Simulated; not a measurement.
# Simulated STM of Ta(110)-(2x1)-Si surface alloy, part 2 of 4

What would an STM show on Ta(110)-(2x1)-Si surface alloy at several biases?

Plane-wave DFT, PBE, built-in PAW (the session's first sound run).

So far, work function, upper face (eV): step 2 (relaxing the slab) 4.17.

## (3) Band densities for the images

This step: plane-wave DFT, PBE, built-in PAW; Tersoff-Hamann images.

In the Tersoff-Hamann model the current follows the density of the states between the Fermi level and the bias, at the tip's place. That density is a faint tail, so the mesh is dense, empty bands are added and converged tightly, and narrow windows give the spectrum.

The input, input.yaml:

```yaml
crystal:
  lattice:
    - [5.7330881731, 0.0, 0.0]
    - [0.9555146955, 2.7026036829, 0.0]
    - [0.0, 0.0, 24.3215703372]
  atoms:
    - { symbol: Ta, position: [0.0, 0.0, 0.3494840128] }
    - { symbol: Ta, position: [0.5, 0.0, 0.3494840128] }
    - { symbol: Ta, position: [0.25, 0.5, 0.4457164277] }
    - { symbol: Ta, position: [0.75, 0.5, 0.4457164277] }
    - { symbol: Ta, position: [0.0028350983, -0.0132072013, 0.5417076668] }
    - { symbol: Ta, position: [0.4971649017, 0.0132072013, 0.5417076668] }
    - { symbol: Ta, position: [0.25, 0.5, 0.6336501017] }
    - { symbol: Si, position: [0.75, 0.5, 0.6282431048] }
kpoints:
  mp_grid: { grid: [12, 22, 1] }
hamiltonian:
  xc: pbe
scf:
  occupations: { method: fermi_dirac, width: 0.05 }
  convergence: { dr2_threshold: 1.0e-09 }
  n_extra_bands: 18
efield:
  axis: 3
  dipole_correction: true
  ramp_position: 0.97
  ramp_width: 0.06
output:
  band_densities:
    - { e_range: [-0.05, 0] }
    - { e_range: [-0.4, 0] }
    - { e_range: [-1.2, 0] }
    - { e_range: [0, 0.05] }
    - { e_range: [0, 0.4] }
    - { e_range: [0, 1.2] }
    - { e_range: [-2.0, -1.8] }
    - { e_range: [-1.8, -1.6] }
    - { e_range: [-1.6, -1.4] }
    - { e_range: [-1.4, -1.2] }
    - { e_range: [-1.2, -1.0] }
    - { e_range: [-1.0, -0.8] }
    - { e_range: [-0.8, -0.6] }
    - { e_range: [-0.6, -0.4] }
    - { e_range: [-0.4, -0.2] }
    - { e_range: [-0.2, 0.0] }
    - { e_range: [0.0, 0.2] }
    - { e_range: [0.2, 0.4] }
    - { e_range: [0.4, 0.6] }
    - { e_range: [0.6, 0.8] }
    - { e_range: [0.8, 1.0] }
    - { e_range: [1.0, 1.2] }
    - { e_range: [1.2, 1.4] }
    - { e_range: [1.4, 1.6] }
    - { e_range: [1.6, 1.8] }
    - { e_range: [1.8, 2.0] }
  band_residual_tolerance: 0.0001
  dos: { projected: true, e_range: [-5, 4] }
  write_potential: true
  write_density: true
  volumetric_format: npy
```

The run is started by

```sh
> dft run input.yaml --threads 4 --pin off --max-ram 6144MiB --backend cpu --events-out ev --progress --plain --runs-dir out
```

Numbers of over 12 decimals in the logs are rounded to 6 here.

What it wrote:

```text
[...]
Crystal: 8 atoms, lattice volume = 376.845 Å³
Basis set: ecut = 420 eV, 7369 PW (Γ)
Bands: 66, of which v1, the nominal top of the filled ones, is band 48 counted from 1 (47 counted from 0)
Symmetry: 2 space group operations
[...]
k-points: 134 of 264
[...]
SCF iter   1: F=—  HF=-70158.021389 eV  |F-HF|=—  |Δ(HF+E_count)|=         —  Δρ=6.17e-3  dr2=2.64e0  ethr=1.77e-3  p=-0.008 e·Å  D=-3.84e-3 V/Å  ΔV_dip=0.09 eV  dr2_dipole=5.37e-1  V_vac-E_F(+/−)=4.95/4.86 eV  ⟨swp⟩=8.5  Hψ=41942  notcnv=0  defer=545
[...]
SCF iter  10: F=-70157.920468 eV  HF=-70157.920468 eV  |F-HF|=2.47e-10  |Δ(HF+E_count)|=   3.99e-9  Δρ=1.96e-7  dr2=3.31e-10  ethr=1.05e-12  p=0.052 e·Å  D=2.51e-2 V/Å  ΔV_dip=-0.61 eV  dr2_dipole=1.17e-11  V_vac-E_F(+/−)=4.18/4.79 eV  ⟨swp⟩=20.1  Hψ=43036  notcnv=0
SCF 1 converged in 10 iterations: F = -70157.920468 eV  dr2 = 3.31e-10
[...]
WARN: The output density's exchange-correlation potential varies sharply where the density is thin. Do not read a vacuum level from v_tot or v_xc, or from such a field of the output density. On a cell that repeats whose density bears no net charge and no dipole along the vacuum's axis use v_es (v_loc + v_h of the components); under efield.dipole_correction with no amplitude use v_es + v_field, which holds any externa [...]
SCF converged after 10 iterations
Free energy (F): -70157.920468 eV
[...]
Internal energy: -70157.847032 eV  (E = F + TS)
E sigma→0 (E₀):  -70157.883750 eV
Entropy (-TS):   -0.073436 eV (-9.179 meV/atom)
Fermi energy:    4.003366 eV
Dipole field:    D = 0.025142 V/Å  (p = 0.052359 e·Å, saw-weighted, corrected)
Work function:   Φ+ = 4.1786 eV   Φ− = 4.7901 eV
[...]
--- Band table (eV; the first three rows and the last of 134) ---
  k-point 0: bands = [... 44 lower, 3.6184, 3.8818, 4.1724, 4.1901, 4.3592, 4.7008, 5.0115, 5.3166, ... 14 higher]
  k-point 1: bands = [... 44 lower, 3.6194, 3.8239, 4.1087, 4.1693, 4.3851, 4.6330, 4.9010, 5.2950, ... 14 higher]
  k-point 2: bands = [... 44 lower, 3.6281, 3.7083, 3.9095, 4.1414, 4.3785, 4.5079, 4.6448, 5.0379, ... 14 higher]
  k-point 133: bands = [... 44 lower, 3.3283, 3.6351, 4.0521, 4.1764, 4.3270, 4.4647, 5.3016, 5.5103, ... 14 higher]
--- Band densities, each state counted as filled ---
  window                                       electrons  max residual (eV)  cut levels
  e_range: [-0.05, 0]                           0.469697             6.6e-6           0
  e_range: [-0.4, 0]                            4.303030             6.6e-6           0
  e_range: [-1.2, 0]                           13.151515             6.6e-6           0
  e_range: [0, 0.05]                            0.371212             7.5e-6           0
  e_range: [0, 0.4]                             3.196970             4.5e-5           0
  e_range: [0, 1.2]                             7.575758             4.5e-5           0
  e_range: [-2, -1.8]                           1.295455             3.4e-6           0
  e_range: [-1.8, -1.6]                         1.643939             3.1e-6           0
  e_range: [-1.6, -1.4]                         2.303030             2.6e-6           0
  e_range: [-1.4, -1.2]                         2.590909             2.6e-6           0
  e_range: [-1.2, -1]                           2.204545             3.2e-6           0
  e_range: [-1, -0.8]                           2.037879             3.2e-6           0
  e_range: [-0.8, -0.6]                         2.371212             3.7e-6           0
  e_range: [-0.6, -0.4]                         2.234848             3.7e-6           0
  e_range: [-0.4, -0.2]                         2.318182             3.7e-6           0
  e_range: [-0.2, 0]                            1.984848             6.6e-6           0
  e_range: [0, 0.2]                             1.606061             4.4e-5           0
  e_range: [0.2, 0.4]                           1.590909             4.5e-5           0
  e_range: [0.4, 0.6]                           1.431818             4.5e-5           0
  e_range: [0.6, 0.8]                           0.984848             3.5e-5           0
  e_range: [0.8, 1]                             1.068182             3.5e-5           0
  e_range: [1, 1.2]                             0.893939             3.3e-5           0
  e_range: [1.2, 1.4]                           0.901515             3.4e-5           0
  e_range: [1.4, 1.6]                           1.340909             3.2e-5           0
  e_range: [1.6, 1.8]                           1.113636             3.4e-5           0
  e_range: [1.8, 2]                             1.212121             3.4e-5           0
```

Elapsed: 2.2 min, on 4 threads of Arm Neoverse V1, shared host; peak memory 3.3 GiB; 8.8 min of CPU time.

Reading the cycles: dr2 is the Hartree energy of the density residual (eV), the measure of convergence; HF is the Harris–Foulkes estimate of the energy, which meets the free energy F at convergence.

Numbers from this step:

```
energy at zero smearing        : -70157.8837 eV
work function, upper face      : 4.179 eV
work function, lower face      : 4.790 eV
dipole along the normal        : 0.05236 e·Å
decay constant at -0.05 V      : 1.148 Å⁻¹
decay constant at -0.4 V       : 1.170 Å⁻¹
decay constant at -1.2 V       : 1.188 Å⁻¹
decay constant at +0.05 V      : 1.194 Å⁻¹
decay constant at +0.4 V       : 1.093 Å⁻¹
decay constant at +1.2 V       : 0.9657 Å⁻¹
step between the vacuum levels : -0.6115 eV
```

Tip height over the top atom over a1 and a2. Constant current at the density 1.351e-06 e/Å^3, sample bias +0.05 V.

Ten even steps from '0' (3.63 Å) to '9' (4.22 Å):
```
57899999876431000124
56889999876531000124
56789999876532100124
56789999886532101124
56788999876542111234
56778888876542211234
56778888876543212234
56777888876543222234
66777888776543222345
66777777766543222345
67788877766543222345
67888877765432222345
67888887765432212345
67888887765432112245
67899988765432111245
68899998765421101235
67899998765421001235
67899998865421000135
67899999875421000134
67899999876421000124
```
Columns: a1 from 0 to 0.95; rows upwards: a2 from 0 to 0.95.

Tip height over the top atom over a1 and a2. Constant current at the density 2.085e-05 e/Å^3, sample bias +0.4 V.

Ten even steps from '_' (3.49 Å) to '@' (4.24 Å):
```
**##%%@@@@@@@@@@%%##**++--..______..--==
**##%%@@@@@@@@@@%%##**++--..______..--==
**##%%@@@@@@@@@@%%##**++--..______..--==
**##%%@@@@@@@@@@%%##**++--::______::--++
**##%%@@@@@@@@@@%%##**++--::..__..::--++
**##%%@@@@@@@@@@%%##**++--::..__..::--++
**##%%@@@@@@@@@@%%##**++==::..__..::--++
**##%%@@@@@@@@@@%%##**++==::......::==++
**##%%@@@@@@@@@@%%##**++==::......::==++
**##%%@@@@@@@@@@%%##**++==::......::==++
**##%%@@@@@@@@@@%%##**++==::......::==++
**##%%@@@@@@@@@@%%##**++==::......::==++
**##%%@@@@@@@@@@%%##**++--::..__..::==++
**##%%@@@@@@@@@@%%##**++--::..__..::--++
**##%%@@@@@@@@@@%%##**++--::..__..::--++
**##%%@@@@@@@@@@%%##**++--::______::--++
**##%%@@@@@@@@@@%%##**==--..______..--++
**##%%@@@@@@@@@@%%##**==--..______..--++
**##%%@@@@@@@@@@%%##**==--..______..--++
**##%%@@@@@@@@@@%%##**++--..______..--++
```
Columns: a1 from 0 to 0.95; rows upwards: a2 from 0 to 0.95.

Tip height over the top atom over a1 and a2. Constant current at the density 6.755e-04 e/Å^3, sample bias -0.4 V.

Values in Å, 12 rows by 16 columns, each cell a mean:
```
2.46 2.59 2.68 2.73 2.75 2.73 2.67 2.58 2.43 2.27 2.11 1.99 1.94 1.98 2.10 2.27
2.46 2.58 2.67 2.72 2.74 2.72 2.67 2.58 2.44 2.30 2.17 2.08 2.03 2.05 2.14 2.29
2.47 2.58 2.66 2.71 2.73 2.71 2.66 2.58 2.46 2.34 2.23 2.17 2.13 2.14 2.20 2.31
2.47 2.57 2.65 2.70 2.71 2.70 2.65 2.58 2.47 2.37 2.29 2.24 2.22 2.22 2.26 2.34
2.48 2.57 2.64 2.69 2.70 2.69 2.64 2.57 2.47 2.38 2.32 2.28 2.27 2.27 2.30 2.37
2.49 2.58 2.64 2.68 2.70 2.68 2.64 2.57 2.46 2.38 2.32 2.30 2.29 2.30 2.33 2.39
2.50 2.58 2.65 2.69 2.70 2.68 2.63 2.56 2.45 2.36 2.31 2.28 2.28 2.30 2.33 2.39
2.50 2.59 2.66 2.70 2.71 2.69 2.64 2.56 2.44 2.34 2.27 2.24 2.24 2.27 2.31 2.39
2.50 2.60 2.67 2.71 2.72 2.70 2.64 2.56 2.43 2.31 2.22 2.18 2.18 2.21 2.27 2.37
2.49 2.60 2.68 2.72 2.74 2.71 2.65 2.56 2.42 2.27 2.15 2.08 2.08 2.12 2.21 2.34
2.48 2.60 2.68 2.73 2.75 2.72 2.66 2.57 2.41 2.25 2.09 1.99 1.98 2.04 2.15 2.30
2.47 2.60 2.68 2.74 2.75 2.73 2.67 2.58 2.42 2.24 2.07 1.95 1.91 1.97 2.11 2.28
```
Columns: a1 from 0 to 0.95; rows upwards: a2 from 0 to 0.95.

Tip height over the top atom over a1 and a2. Constant current at the density 5.320e-05 e/Å^3, sample bias -1.2 V.

Ten even steps from '_' (3.76 Å) to '@' (4.15 Å):
```
++##%%@@@@@@@@@@%%##**==::..______..::==
++##%%@@@@@@@@@@%%##**==--..______..::==
++##%%@@@@@@@@@@%%##**==--..______..::==
++**%%%%@@@@@@@@%%##**==--::..____..::==
++**##%%@@@@@@@@%%##**==--::..__....::==
++**##%%@@@@@@@@%%##**==--::........::==
++**##%%@@@@@@%%%%##**==--::......::--==
++**##%%@@@@@@%%%%##**==--::......::--==
++**##%%@@@@@@%%%%##**==--::......::--==
++####%%@@@@@@%%####++==--::......::--==
**##%%%%@@@@@@%%##**++==--::......::--==
**##%%%%@@@@@@%%##**++==--::......::--==
**##%%%%@@@@@@%%##**++==--::......::--==
**##%%@@@@@@@@%%##**++==::........::--==
**##%%@@@@@@@@%%##**++==::....__..::--==
**##%%@@@@@@@@%%%%**++==::..____..::--==
**##%%@@@@@@@@@@%%##++==::..______..--==
**##%%@@@@@@@@@@%%##++==::..______..--==
**##%%@@@@@@@@@@%%##++==::..______..::==
++##%%@@@@@@@@@@%%##++==::..______..::==
```
Columns: a1 from 0 to 0.95; rows upwards: a2 from 0 to 0.95.

Density over a1 and a2. Constant height 4 Å over the top atom, sample bias +0.05 V.

Ten even steps from '0' (0.63 × 1e-6 e/Å³) to '9' (2.37 × 1e-6 e/Å³):
```
35689998754210000012
34679998764210000012
34678998764310000012
34567888764321000012
34567888764321000012
34566777764321000112
34556677654321000112
34556666654321100122
34556666554321101123
44556665544321101123
45566665543321101123
45666665543221001123
45677665543211000123
46777766543211000123
46788876543210000123
46788876543210000123
46789987643210000013
46789997643210000012
45789998653210000012
35789998753210000012
```
Columns: a1 from 0 to 0.95; rows upwards: a2 from 0 to 0.95.

Table of local density of states 4 A over the top atom by energy, zero at the Fermi level; values in e/(Å³ eV):

| energy (eV) | mean over the cell | over Si (atom 8) | over Ta (atom 7) |
| --- | --- | --- | --- |
| -1.90 | 2.1e-5 | 2.8e-5 | 1.4e-5 |
| -1.70 | 3.5e-5 | 5.0e-5 | 2.2e-5 |
| -1.50 | 1.1e-5 | 1.4e-5 | 8.2e-6 |
| -1.30 | 1.6e-5 | 1.7e-5 | 1.4e-5 |
| -1.10 | 3.0e-5 | 2.9e-5 | 3.3e-5 |
| -0.90 | 4.2e-5 | 3.7e-5 | 4.7e-5 |
| -0.70 | 3.3e-5 | 2.3e-5 | 4.5e-5 |
| -0.50 | 5.3e-5 | 2.9e-5 | 7.4e-5 |
| -0.30 | 5.2e-5 | 3.0e-5 | 7.3e-5 |
| -0.10 | 5.6e-5 | 2.9e-5 | 8.6e-5 |
| -0.03 | 4.0e-5 | 2.1e-5 | 6.0e-5 |
| 0.03 | 2.7e-5 | 1.6e-5 | 3.4e-5 |
| 0.10 | 3.7e-5 | 1.6e-5 | 5.8e-5 |
| 0.30 | 6.7e-5 | 2.9e-5 | 1.1e-4 |
| 0.50 | 1.8e-4 | 7.4e-5 | 2.9e-4 |
| 0.70 | 3.5e-4 | 9.7e-5 | 6.3e-4 |
| 0.90 | 5.2e-4 | 1.5e-4 | 9.4e-4 |
| 1.10 | 2.9e-4 | 1.3e-4 | 4.6e-4 |
| 1.30 | 2.2e-4 | 1.1e-4 | 3.4e-4 |
| 1.50 | 2.4e-4 | 1.4e-4 | 3.6e-4 |
| 1.70 | 8.9e-5 | 4.7e-5 | 1.5e-4 |
| 1.90 | 1.7e-4 | 8.3e-5 | 2.9e-4 |

States from -1.2 to 0 eV. Table of planar mean of the window's density by height over the top atom:

| height over the top atom (Å) | planar mean of the window's density (e/Å³) |
| --- | --- |
| 1.50 | 0.0155 |
| 1.75 | 0.00928 |
| 2.00 | 0.00541 |
| 2.25 | 0.00310 |
| 2.50 | 0.00176 |
| 2.75 | 9.9e-4 |
| 3.00 | 5.6e-4 |
| 3.25 | 3.1e-4 |
| 3.50 | 1.7e-4 |
| 3.75 | 9.6e-5 |
| 4.00 | 5.3e-5 |
| 4.25 | 2.9e-5 |
| 4.50 | 1.6e-5 |
| 4.75 | 8.8e-6 |
| 5.00 | 4.8e-6 |
| 5.25 | 2.6e-6 |
| 5.50 | 1.4e-6 |
| 5.75 | 7.9e-7 |
| 6.00 | 4.3e-7 |
| 6.25 | 2.4e-7 |
| 6.50 | 1.3e-7 |
| 6.75 | 7.2e-8 |
| 7.00 | 3.9e-8 |

Projected DOS per atom over height of the atomic layer and energy from the Fermi level. Layers: Ta2 Ta2 Ta2 TaSi from below.

Values in states/eV, 22 rows by 4 columns, each cell a mean:
```
1.51 1.31 1.08 0.78
1.12 1.13 0.94 0.74
1.00 0.86 1.00 1.07
1.03 0.69 0.87 1.01
0.96 0.55 0.65 0.74
0.95 0.52 0.55 0.62
0.70 0.45 0.46 0.56
0.73 0.42 0.48 0.75
1.16 0.70 0.70 0.87
1.41 1.01 0.92 1.10
2.23 1.11 1.18 0.97
1.79 1.24 1.37 0.95
1.75 2.00 1.51 0.86
1.07 1.23 1.23 0.96
0.44 0.50 0.83 1.01
0.58 0.66 0.64 0.78
0.96 1.07 0.77 0.45
0.79 0.94 0.78 0.50
0.59 0.85 0.84 0.67
0.40 0.58 0.59 0.41
0.31 0.43 0.55 0.49
0.21 0.22 0.27 0.26
```
Columns: height of the atomic layer (Å) from 8.5 to 15.3; rows upwards: energy from the Fermi level (eV) from -4.97 to 3.71.

Band density in the ca plane at fractional y = 0.500, with atoms of Ta and Si within 0.2 Å of it.

Values in units of 1e-3 Å⁻³, 8 rows by 16 columns, each cell a mean:
```
0.9 3.5 5.0 2.4 4.8 3.2 2.2 2.8 0.9 1.9 1.1 0.1 0.0 0.0 0.0 0.0
0.9 3.2 3.8 2.8 5.3 4.0 1.9 2.2 1.7 1.9 1.8 0.2 0.0 0.0 0.0 0.0
0.9 3.3 4.1 2.7 5.8 3.7 1.9 2.3 1.4 2.0 1.7 0.2 0.0 0.0 0.0 0.0
0.9 3.6 5.2 2.2 3.8 3.0 2.4 3.0 1.0 1.8 1.0 0.1 0.0 0.0 0.0 0.0
1.0 3.7 4.8 2.2 3.6 3.2 2.5 2.5 2.8 4.0 1.4 0.2 0.0 0.0 0.0 0.0
1.1 3.5 3.9 3.0 5.3 4.0 2.3 2.0 5.3 7.5 2.9 0.2 0.0 0.0 0.0 0.0
1.1 3.6 4.1 2.8 5.4 3.8 2.4 2.0 5.0 7.3 2.5 0.2 0.0 0.0 0.0 0.0
1.0 3.8 5.1 2.1 3.0 3.0 2.6 2.8 2.0 2.8 1.2 0.2 0.0 0.0 0.0 0.0
```
Columns run along c (16.0 Å, from fractional 0.26 to 0.91 of the cell), rows up along a (5.7 Å). Atoms in or near the plane, at fractional coordinates: Ta at (0.45, 0.25), Ta at (0.45, 0.75), Ta at (0.63, 0.25), Si at (0.63, 0.75).

Band density in the ca plane at fractional y = 0.500, with atoms of Ta and Si within 0.2 Å of it.

Values in units of 1e-2 Å⁻³, 8 rows by 16 columns, each cell a mean:
```
0.8 2.4 3.1 1.7 3.5 2.5 2.0 1.9 0.8 1.3 0.9 0.1 0.0 0.0 0.0 0.0
0.8 2.1 2.0 2.3 4.6 3.8 2.0 1.4 1.1 1.3 1.3 0.1 0.0 0.0 0.0 0.0
0.8 2.2 2.2 2.1 4.6 3.3 1.9 1.4 1.0 1.4 1.2 0.1 0.0 0.0 0.0 0.0
0.8 2.6 3.5 1.7 2.9 2.4 2.2 2.1 0.9 1.2 0.9 0.1 0.0 0.0 0.0 0.0
0.8 2.6 3.3 1.9 3.6 3.2 2.5 2.0 3.4 2.9 1.8 0.2 0.0 0.0 0.0 0.0
0.8 2.4 2.2 2.5 5.6 4.5 2.4 1.7 6.1 7.2 3.7 0.3 0.0 0.0 0.0 0.0
0.8 2.4 2.3 2.4 5.7 4.3 2.4 1.8 6.0 6.7 3.4 0.3 0.0 0.0 0.0 0.0
0.8 2.7 3.6 1.8 2.9 2.8 2.5 2.2 2.3 1.8 1.3 0.2 0.0 0.0 0.0 0.0
```
Columns run along c (16.0 Å, from fractional 0.26 to 0.91 of the cell), rows up along a (5.7 Å). Atoms in or near the plane, at fractional coordinates: Ta at (0.45, 0.25), Ta at (0.45, 0.75), Ta at (0.63, 0.25), Si at (0.63, 0.75).

Band density in the ca plane at fractional y = 0.500, with atoms of Ta and Si within 0.2 Å of it.

Ten steps, logarithmic in the rise over the least value, from '0' (0.00 Å⁻³) to '9' (0.23 Å⁻³), each cell a mean:
```
34567888777788877778765555665432100000000000
34567777777899877777665556666432100000000000
34567777777899887776666555676532100000000000
34567766778988987776666644676532100000000000
34567777777899887776666555676532100000000000
34567777777899877777665556666432100000000000
34567888777788877778765555665432100000000000
34577888776778777788776665665432100000000000
34677887777788877777777877776532100000000000
34667777777899888777778998997642100000000000
34667777778999988776678998998643100000000000
34667777778999988776678998998643100000000000
34667777777899888777778998997642100000000000
34677887777788877777777876776532100000000000
34577888776778777788776665665432100000000000
```
Columns run along c (16.0 Å, from fractional 0.26 to 0.91 of the cell), rows up along a (5.7 Å). Atoms in or near the plane, at fractional coordinates: Ta at (0.45, 0.25), Ta at (0.45, 0.75), Ta at (0.63, 0.25), Si at (0.63, 0.75).

By hand: a state at energy E under a flat barrier decays with κ = 0.512 √(barrier in eV) Å⁻¹. For the window at +0.05 V the mean barrier is 4.18 − (+0.03) = 4.15 eV, so κ = 1.04 Å⁻¹ for states at the zone centre; the fit gives 1.19 Å⁻¹. It is larger, as for states with momentum along the surface, which decay faster.

Over the biases and setpoints the corrugation runs from 0.39 to 1.4 Å.

(Continued in part 3 of 4.)

[Logs are printed without paths, hosts, clocks, repeated set-up lines and the standing remarks that a program may print on its own settings, such as how far it seeks lower states.]

[Hosts, paths, dates, database ids (printed as entryN), source tags and the programs' standing remarks are cut or masked in the printed files.]
